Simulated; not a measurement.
Records of electronic-structure calculations.

Phonon-limited resistivity of BaAlPd in the AlB2 type. The structure is hexagonal, space group P-6m2 (No. 187). The conventional cell has a = 4.397 Å, b = 4.397 Å, c = 5.070 Å, α = 90.00°, β = 90.00°, γ = 120.00°. Nearest to Ba lie 6 Al at 3.59 Å and 6 Pd at 3.59 Å. Nearest to Al lie 3 Pd at 2.54 Å and 6 Ba at 3.59 Å. Pd has 3 Al at 2.54 Å and 6 Ba at 3.59 Å nearest. Farther neighbours are not listed. The calculation used DFT PBE, scalar-relativistic, plane waves, PAW; PAW set soft_1, with cutoff 420 eV, 4×4×4 k-mesh, Methfessel-Paxton occupations, smearing width 0.2 eV, 8×8×8 scattering mesh, electron occupations off, 2×2×2 q-mesh, PAW set soft 1 in one of its runs. The run is PBE, q 2×2×2, k 4×4×4, scattering 8×8×8, the coupling constant λ is 0.770 and the log mean phonon energy ħω_log is 7.61 meV. The states at the Fermi level are 1.23 states/eV/spin/cell. The resistivity at 300 K is 43.3, 43.3, 102 μΩ cm (xx, yy, zz), the Drude plasma energy is 4.87, 4.87, 2.91 eV (xx, yy, zz) and the resistivity times mean free path is 12.5, 12.5, 24.2 × 10⁻¹⁶ Ω m² (xx, yy, zz). The Hall coefficient at 300 K is 32, 32, 34 (field along x, y, z) × 10⁻¹¹ m³/C. The change between its two finest scattering meshes is λ 1 %, resistivity at 300 K 1414 % and the time of that run is 44 s. It took 7 runs, 3.3 min in all on 4 threads of Intel Xeon Platinum 8488C (Sapphire Rapids), shared host (the runs of this entry). On the last rung that gave a resistivity at the base settings (q 2×2×2, k 4×4×4, scattering 8×8×8), BaAlPd in the AlB2 type has λ = 0.77 and a phonon-limited resistivity of 62.9 μΩ cm at 300 K. Twice the integral of α²F/ω over this curve gives λ = 0.77, half of it from below 6.83 meV. The structure was built from a prototype and need not be the compound's stable phase. The program's warnings: eigensolver not converged. The resistivity is not converged: the component that moves most changes by 1414 % between the two finest meshes at 300 K. The structure is a hand-built model. A finer rung stopped at an imaginary mode of its scattering step, so the stability of the lattice, and with it these numbers, is not settled. At 800 K the mean free path from ρℓ/ρ falls to about 0.89 nm in the direction where it is shortest, a few atomic spacings, where real metals begin to saturate below the Boltzmann values. In the run quoted no mode is imaginary at the wavevectors of the 2×2×2 mesh; another run of the session found or stopped at an imaginary mode. Only scattering by harmonic phonons counts; impurities, grain boundaries and thermal expansion are left out. The structure was built by hand as an ordered model, and its stability against other phases was not tested.

```xyz
3
Lattice="4.3968 0.0000 0.0000 -2.1984 3.8077 0.0000 0.0000 0.0000 5.0696" Properties=species:S:1:pos:R:3 pbc="T T T"
Ba    0.0000    0.0000    0.0000
Al    0.0000    2.5385    2.5348
Pd    2.1984    1.2692    2.5348
```

[Logs are printed without paths, hosts, clocks, repeated set-up lines and the standing remarks that a program may print on its own settings, such as how far it seeks lower states.]

[Hosts, paths, dates, database ids (printed as entryN), source tags and the programs' standing remarks are cut or masked in the printed files.]
